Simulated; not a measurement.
**InTe monolayer under uniaxial strain along the armchair direction, normal to a, with the width clamped**

Aim: how do the optical modes of InTe monolayer shift and split under this strain?

Main program and level: unnamed code; DFT PBE, scalar-relativistic, plane waves, PAW; PAW set soft_1.

This is a report of a sequence of runs, with most program output left out.

## (1) Set-up

The cell holds 4 atoms: 2 In and 2 Te. Cell: a = 4.450 Å, b = 4.450 Å, c = 34.500 Å, α = 90.0°, β = 90.0°, γ = 120.0°. Vacuum lies along c. The height across the vacuum is the one that the program set for its solve, not the one typed.

## (2) Relaxation

The cell and atoms are relaxed, since residual forces and stress would shift the frequencies. The program lengthens the typed cell of 22.0 Å along the normal to 34.5 Å, as its cut-off of the electrostatics needs, and moves no atom.

input.yaml

```yaml
crystal:
  lattice:
    - [4.45, 0.0, 0.0]
    - [-2.225, 3.85381, 0.0]
    - [0.0, 0.0, 22.0]
  atoms:
    - { symbol: In, position: [0.333333, 0.666667, 0.563636] }
    - { symbol: In, position: [0.333333, 0.666667, 0.436364] }
    - { symbol: Te, position: [0.666667, 0.333333, 0.621591] }
    - { symbol: Te, position: [0.666667, 0.333333, 0.378409] }
  periodic: [true, true, false]
kpoints:
  mp_grid: { grid: [9, 9, 1] }
hamiltonian:
  xc: pbe
  pseudopotentials: { kind: paw, paw: { folder: soft_1 } }
scf:
  occupations: { method: gaussian, width: 0.02 }
output:
  forces: true
  stress: true
  eigenvalues: true
relax:
  adjacent_minimum: "off"
  f_tol: 0.005
  max_steps: 80
  cell: { stress_2d_tol: 0.02 }
```

Run with:

```sh
$ dft run input.yaml --threads 4 --pin off --max-ram 16384MiB --backend cpu --events-out ev --progress --plain --runs-dir out
```

The job ended after 34 s (4 threads of Intel Xeon Platinum 8488C (Sapphire Rapids), shared host; peak memory 1.1 GiB; 2.1 min of CPU time).

Step by step:

| step | energy less that of the first step (eV) | largest force component (eV/Å) | volume (Å³) |
| --- | --- | --- | --- |
| 1 | 0.0000 | 0.3475 | 591.66 |
| 2 | -0.0041 | 0.4006 | 581.38 |
| 3 | -0.0372 | 0.0124 | 581.50 |
| 4 | -0.0390 | 0.0026 | 577.90 |
| 5 | -0.0397 | 0.0031 | 574.56 |
| 6 | -0.0398 | 0.0004 | 574.04 |
| 7* | -0.0392 | 0.0004 | 574.04 |

Relaxation steps marked * repeat the geometry before them on a plane-wave basis chosen anew for their cell, so energy and pressure can jump there.

The run keeps the 12 symmetry operations that it works with, so distortions that break them were not tested.

| cell as run | before | after | change |
| --- | --- | --- | --- |
| a (Å) | 4.450 | 4.383 | -1.5 % |
| b (Å) | 4.450 | 4.383 | -1.5 % |

The atoms that moved most (Å, along periodic axes as changes of fractional coordinates times the final cell, across vacuum about the mean position):

| atom | dx | dy | dz | length |
| --- | --- | --- | --- | --- |
| Te4 | 0.000 | 0.000 | -0.119 | 0.119 |
| Te3 | 0.000 | 0.000 | 0.119 | 0.119 |
| In1 | 0.000 | 0.000 | 0.011 | 0.011 |
| In2 | 0.000 | 0.000 | -0.011 | 0.011 |

The relaxed structure:

```xyz
4
Lattice="4.3832 0.0000 0.0000 -2.1916 3.7960 0.0000 0.0000 0.0000 34.5000" Properties=species:S:1:pos:R:3
In    0.0000    2.5307   12.4113
In    0.0000    2.5307    9.5887
Te    2.1916    1.2653   13.7944
Te    2.1916    1.2653    8.2056
```

This step gave:

| Quantity | Value |
| --- | --- |
| gap on the k-mesh | 1.345 eV |
| area per atom | 4.16 Å² |

The relaxation ends with a largest force component of 4.2e-4 eV/Å.

## (3) Tight relaxation

Phonons need small forces and stress, so the relaxation is finished with tight tolerances on 9×9×1 k points.

input.yaml

```yaml
crystal:
  lattice:
    - [4.383239342, 0.0, 0.0]
    - [-2.191619671, 3.7959966211, 0.0]
    - [0.0, 0.0, 34.500008]
  atoms:
    - { symbol: In, position: [0.3333333333, 0.6666666667, 0.3597463022] }
    - { symbol: In, position: [0.3333333333, 0.6666666667, 0.2779347093] }
    - { symbol: Te, position: [0.6666666667, 0.3333333333, 0.3998381146] }
    - { symbol: Te, position: [0.6666666667, 0.3333333333, 0.2378428969] }
  periodic: [true, true, false]
kpoints:
  mp_grid: { grid: [9, 9, 1] }
hamiltonian:
  xc: pbe
  pseudopotentials: { kind: paw, paw: { folder: soft_1 } }
scf:
  occupations: { method: fixed }
output:
  forces: true
  stress: true
  eigenvalues: true
  write_density: true
  write_potential: true
  elf: true
  volumetric_format: npy
relax:
  adjacent_minimum: "off"
  f_tol: 0.001
  max_steps: 60
  cell: { stress_2d_tol: 0.002 }
```

Elapsed: 13 s, on 4 threads; peak memory 1.1 GiB.

Little changed from the start: no atom moved by 0.005 Å and no cell edge by 0.1 %.

Valence density in the ac plane at fractional y = 0.333, with atoms of Te within 0.2 Å of it. It is the smooth field of the valence electrons, not physical close to the nuclei.

Ten steps, logarithmic in the rise over the least value, from '_' (0.00 × 1e0 e/Å³) to '@' (9.45 × 1e0 e/Å³), each cell a mean:
```
____________________________
____________________________
____________________________
____________________________
____________________________
____________________________
____________________________
____________________________
____________________________
____________________________
____________________________
____________________________
____________________________
__________..::--==++==--::..
::........::--**%%@@@@##==--
................::::::......
..........__________________
::......::::::==++****==--::
....____..::--**%%@@@@##==::
______________..........____
____________________________
____________________________
____________________________
____________________________
```
Columns run along a (4.4 Å), rows up along c (34.5 Å). Atoms in or near the plane, at fractional coordinates: Te at (0.67, 0.40), Te at (0.67, 0.24).

ELF in the ac plane at fractional y = 0.333, with atoms of Te within 0.2 Å of it. It is the smooth field of the valence electrons, not physical close to the nuclei.

Ten even steps from '0' (0.00) to '9' (0.71), each cell a mean:
```
00000000000000
00000000000000
00000000000000
00000000000000
00000000000000
00000000000000
00000000000000
00000000000000
00000000000000
00000000000000
00000000000000
00000000000000
00000123444421
41003799999998
73226885212478
33333445555544
34543211111112
53234677655677
73125986433589
20001478999975
00000001111100
00000000000000
00000000000000
00000000000000
```
Columns run along a (4.4 Å), rows up along c (34.5 Å). Atoms in or near the plane, at fractional coordinates: Te at (0.67, 0.40), Te at (0.67, 0.24).

Electrostatic potential energy in the ac plane at fractional y = 0.333, with atoms of Te within 0.2 Å of it. With pseudopotentials it is smooth inside the atoms' cores, unlike the true potential.

Ten even steps from '0' (-21 eV) to '9' (0 eV), each cell a mean:
```
99999999999999
99999999999999
99999999999999
99999999999999
99999999999999
99999999999999
99999999999999
99999999999999
99999999999999
99999999999999
99999999999999
99999999999999
99999999999999
99999986544578
88888620253015
87777888877888
88888899999999
77777764343467
89998730353026
99999999999999
99999999999999
99999999999999
99999999999999
99999999999999
```
Columns run along a (4.4 Å; values clipped at the 3rd and 97th percentile), rows up along c (34.5 Å). Atoms in or near the plane, at fractional coordinates: Te at (0.67, 0.40), Te at (0.67, 0.24).

The largest force component left is 0.42 meV/Å, within the tolerances set.

## (4) Zone-centre response at rest

The force constants come from the linear response of the density to a displacement.

The modes at rest are the reference of the series.

input.yaml, as its differences from that of step 3:

```diff
@@ -19,13 +19,4 @@
 output:
-  forces: true
-  stress: true
   eigenvalues: true
-  write_density: true
-  write_potential: true
-  elf: true
-  volumetric_format: npy
-relax:
-  adjacent_minimum: "off"
-  f_tol: 0.001
-  max_steps: 60
-  cell: { stress_2d_tol: 0.002 }
+phonons:
+  method: dfpt
```

Run time: 94 s. Hardware: 4 threads; peak memory 2.3 GiB.

This step gave:

- sum-rule residual before enforcement: 1.59e-5 eV/Å²
- point group: -6m2
- highest optical mode at the zone centre (no LO-TO term): 194.0 cm⁻¹
- lowest optical zone-centre mode: 31.24 cm⁻¹

Without the LO-TO term. Patterns of degenerate modes are one choice out of their space. The modes at Γ (shares of kinetic energy by element, %):

| mode | frequency (cm⁻¹) | symmetry | In % | Te % |
| --- | --- | --- | --- | --- |
| 1 | 0.0 | acoustic | 47 | 53 |
| 2 | 0.0 | acoustic | 47 | 53 |
| 3 | 0.0 | acoustic | 47 | 53 |
| 4 | 31.2 | E'' | 49 | 51 |
| 5 | 31.2 | E'' | 49 | 51 |
| 6 | 79.5 | A1' | 15 | 85 |
| 7 | 130.5 | E'' | 51 | 49 |
| 8 | 130.5 | E'' | 51 | 49 |
| 9 | 134.9 | E' | 53 | 47 |
| 10 | 134.9 | E' | 53 | 47 |
| 11 | 152.7 | A2'' | 53 | 47 |
| 12 | 194.0 | A1' | 85 | 15 |

Displacements in mode 5 (31.2 cm⁻¹), the largest set to 1:
```
In1  1.00  0.57  0.00
In2 -1.00 -0.57  0.00
Te3  0.97  0.55  0.00
Te4 -0.97 -0.55  0.00
```

Displacements in mode 7 (130.5 cm⁻¹), the largest set to 1:
```
In1  1.00 -0.11  0.00
In2 -1.00  0.11  0.00
Te3 -0.93  0.10  0.00
Te4  0.93 -0.10  0.00
```

Before it was imposed, the acoustic sum rule was missed by 1.6e-5 eV/Å². Small misses are needed for a sound result but don't prove that mesh and cutoff are converged. The lowest optical mode is real, 31.2 cm⁻¹.

## (5) A member of the series: uniaxial strain of +5 % along the armchair direction, normal to a, with the width clamped

The cell takes a uniaxial strain of +5 % along the armchair direction, normal to a, with the width clamped. The cell is held, and the atoms relax in it.

input.yaml

```yaml
crystal:
  lattice:
    - [4.383239342, 0.0, 0.0]
    - [-2.191619671, 3.9857964521, 0.0]
    - [0.0, 0.0, 34.500008]
  atoms:
    - { symbol: In, position: [0.3353586109, 0.6707172217, 0.3598442562] }
    - { symbol: In, position: [0.3353586109, 0.6707172217, 0.2778367553] }
    - { symbol: Te, position: [0.6646413891, 0.3292827783, 0.3985559758] }
    - { symbol: Te, position: [0.6646413891, 0.3292827783, 0.2391250357] }
  periodic: [true, true, false]
kpoints:
  mp_grid: { grid: [9, 9, 1] }
hamiltonian:
  xc: pbe
  pseudopotentials: { kind: paw, paw: { folder: soft_1 } }
scf:
  occupations: { method: gaussian, width: 0.02 }
output:
  forces: true
  stress: true
  eigenvalues: true
relax:
  adjacent_minimum: "off"
  f_tol: 0.001
  max_steps: 60
```

The job ended after 39 s (4 threads; peak memory 1.1 GiB).

Step by step:

| step | energy less that of the first step (eV) | largest force component (eV/Å) |
| --- | --- | --- |
| 1 | 0.0000 | 0.0595 |
| 2 | -0.0001 | 0.0630 |
| 3 | -0.0008 | 0.0051 |
| 4 | -0.0008 | 0.0001 |

Forces are held to the 4 operations that the run works with; a distortion that breaks them can't arise in this run.

The atoms that moved most (Å):

| atom | dx | dy | dz | length |
| --- | --- | --- | --- | --- |
| Te4 | 0.000 | -0.003 | 0.011 | 0.012 |
| Te3 | 0.000 | -0.003 | -0.011 | 0.012 |

The relaxed structure:

```xyz
4
Lattice="4.3832 0.0000 0.0000 -2.1916 3.9858 0.0000 0.0000 0.0000 34.5000" Properties=species:S:1:pos:R:3
In    0.0000    2.6766   12.4156
In    0.0000    2.6766    9.5844
Te    2.1916    1.3092   13.7389
Te    2.1916    1.3092    8.2611
```

This step gave:

* gap on the k-mesh: 0.9144 eV
* area per atom: 4.368 Å²

The largest force component left is 0.055 meV/Å.

## (6) Modes of this member: uniaxial strain of +5 % along the armchair direction, normal to a, with the width clamped

The zone-centre modes follow for uniaxial strain of +5 % along the armchair direction, normal to a, with the width clamped.

input.yaml

```yaml
crystal:
  lattice:
    - [4.383239342, 0.0, 0.0]
    - [-2.191619671, 3.9857964521, 0.0]
    - [0.0, 0.0, 34.500008]
  atoms:
    - { symbol: In, position: [0.3357716067, 0.6715432134, 0.3598709507] }
    - { symbol: In, position: [0.3357716067, 0.6715432134, 0.2778100608] }
    - { symbol: Te, position: [0.6642283933, 0.3284567866, 0.39822847] }
    - { symbol: Te, position: [0.6642283933, 0.3284567866, 0.2394525415] }
  periodic: [true, true, false]
kpoints:
  mp_grid: { grid: [9, 9, 1] }
hamiltonian:
  xc: pbe
  pseudopotentials: { kind: paw, paw: { folder: soft_1 } }
scf:
  occupations: { method: fixed }
output:
  eigenvalues: true
phonons:
  method: dfpt
```

Wall time 2.3 min (4 threads); peak memory 2.3 GiB; 8.6 min of CPU time.

Numbers from this step:

```yaml
gap_on_the_k_mesh: 0.9143 eV
sum_rule_residual_before_enforcement: 4.74e-5 eV/Å²
point_group: mm2
highest_optical_mode_at_the_zone_centre_no_lo_to_term: 186.7 cm⁻¹
lowest_optical_zone_centre_mode: 30.41 cm⁻¹
```

Without the LO-TO term. Patterns of degenerate modes are one choice out of their space. Modes at Γ, with each element's share of the kinetic energy:

| mode | frequency (cm⁻¹) | symmetry | In % | Te % |
| --- | --- | --- | --- | --- |
| 1 | 0.0 | acoustic | 47 | 53 |
| 2 | 0.0 | acoustic | 47 | 53 |
| 3 | 0.0 | acoustic | 47 | 53 |
| 4 | 30.4 | A2 | 49 | 51 |
| 5 | 31.5 | B1 | 50 | 50 |
| 6 | 76.5 | A1 | 13 | 87 |
| 7 | 122.5 | B1 | 50 | 50 |
| 8 | 127.3 | A2 | 51 | 49 |
| 9 | 128.1 | A1 | 53 | 47 |
| 10 | 131.4 | B2 | 53 | 47 |
| 11 | 144.1 | B1 | 53 | 47 |
| 12 | 186.7 | A1 | 87 | 13 |

The lowest optical mode is real, 30.4 cm⁻¹, and the highest lies at 186.7 cm⁻¹.

Between step 4 and this run (strain 5 %) the value for the highest optical mode at the zone centre (no LO-TO term) moves from 194 cm⁻¹ to 187 cm⁻¹ (-4 %).

## (7) Relaxation of a member: uniaxial strain of -3 % along the armchair direction, normal to a, with the width clamped

The cell takes a uniaxial strain of -3 % along the armchair direction, normal to a, with the width clamped. The cell is held, and the atoms relax in it.

input.yaml

```yaml
crystal:
  lattice:
    - [4.383239342, 0.0, 0.0]
    - [-2.191619671, 3.6821167225, 0.0]
    - [0.0, 0.0, 34.500008]
  atoms:
    - { symbol: In, position: [0.3320928676, 0.6641857352, 0.3597001426] }
    - { symbol: In, position: [0.3320928676, 0.6641857352, 0.2779808689] }
    - { symbol: Te, position: [0.6679071324, 0.3358142648, 0.4004660873] }
    - { symbol: Te, position: [0.6679071324, 0.3358142648, 0.2372149242] }
  periodic: [true, true, false]
kpoints:
  mp_grid: { grid: [9, 9, 1] }
hamiltonian:
  xc: pbe
  pseudopotentials: { kind: paw, paw: { folder: soft_1 } }
scf:
  occupations: { method: gaussian, width: 0.02 }
output:
  forces: true
  stress: true
  eigenvalues: true
relax:
  adjacent_minimum: "off"
  f_tol: 0.001
  max_steps: 60
```

It took 41 s on 4 threads; peak memory 1.1 GiB; 2.6 min of CPU time.

(Part 1 of 2 ends here.)

[Logs are printed without paths, hosts, clocks, repeated set-up lines and the standing remarks that a program may print on its own settings, such as how far it seeks lower states.]

[Hosts, paths, dates, database ids (printed as entryN), source tags and the programs' standing remarks are cut or masked in the printed files.]
